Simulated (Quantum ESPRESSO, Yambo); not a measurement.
Related calculations, starting from HfS2 (1T monolayer).

The cell holds 3 atoms: 1 Hf and 2 S. Its edges and angles: a = 3.654 Å, b = 3.654 Å, c = 16.000 Å, α = 90.0°, β = 90.0°, γ = 120.0°. It derives from  ([{'formula': 'HfS2', 'spacegroup': 164, 'source': 'prototype of the bulk crystal'}]). Vacuum lies along c.

```xyz
3
Lattice="3.6538 0.0000 0.0000 -1.8269 3.1643 0.0000 0.0000 0.0000 16.0000" Properties=species:S:1:pos:R:3
Hf    0.0000    0.0000    8.0000
S     0.0000    2.1095    9.4429
S     1.8269    1.0548    6.5571
```

The structure was relaxed with PBE. The runs that relaxed it are not among those shown. Spin-orbit coupling is left out unless a run names it.

G0W0 on PBE (6×6×1 mesh, Godby-Needs plasmon pole) with the screening cutoff raised and the other setting held. Program: Yambo 5.3.0.

```csv
run,1000 × cutoff^(−3/2) (eV^(−3/2)),G0W0 gap (eV)
"102 bands, screening to 170.1 eV",0.4508,3.009
"102 bands, screening to 108.8 eV",0.8812,2.994
"102 bands, screening to 54.4 eV",2.492,2.904
"102 bands, screening to 34 eV",5.044,2.831
```

Question: Fit the values against 1000 × cutoff^(−3/2) by a straight line and predict the withheld run, 102 bands, screening to 136.1 eV (1000 × cutoff^(−3/2) = 0.6298). How good is the prediction?

Least squares: the means are x = 2.217 and y = 2.934 eV; Σ(x − x̄)(y − ȳ) = -0.5127 and Σ(x − x̄)² = 12.97, so the slope is -0.03952.

G0W0: 3.022 −0.0395 x eV, with an r.m.s. residual of 0.011 eV. It predicts 2.997 eV; the run gave 3.004 eV, a miss of +0.007 eV, 4 % of the range of the series. The prediction is good.

An intercept here is a limit in this one setting alone. Bands and cutoff are coupled, so one setting never gives the basis limit.

Limits: not at the basis limit; no spin-orbit coupling.

Measured cost of this study's runs, whether or not they are used above (PBE, HfS2, 3 atoms, cutoff 50 Ry), on shared hosts:

| program | run | k-mesh | bands | hardware | wall time |
| --- | --- | --- | --- | --- | --- |
| Quantum ESPRESSO's pw.x | SCF | 9×9×1 | – | 8 MPI ranks of Arm Neoverse V1 | 6.9 s |
| Quantum ESPRESSO's pw.x | states at fixed density | 6×6×1 | 370 | 8 MPI ranks of Arm Neoverse V1 | 53 s |

Each time is that of one step. Some steps read the files of earlier runs, which need not all be listed here.

[Paths, hosts, dates, memory and timing lines, banners, echoed tables and standing remarks are left out of the program output.]

[Logs are printed without paths, hosts, clocks, repeated set-up lines and the standing remarks that a program may print on its own settings, such as how far it seeks lower states.]

[Runs of the session that timed out or met a known fault of the program may be left out.]

[Hosts, paths, dates, database ids (printed as entryN), source tags and the programs' standing remarks are cut or masked in the printed files.]

[This study's Quantum ESPRESSO runs used version 7.5.]
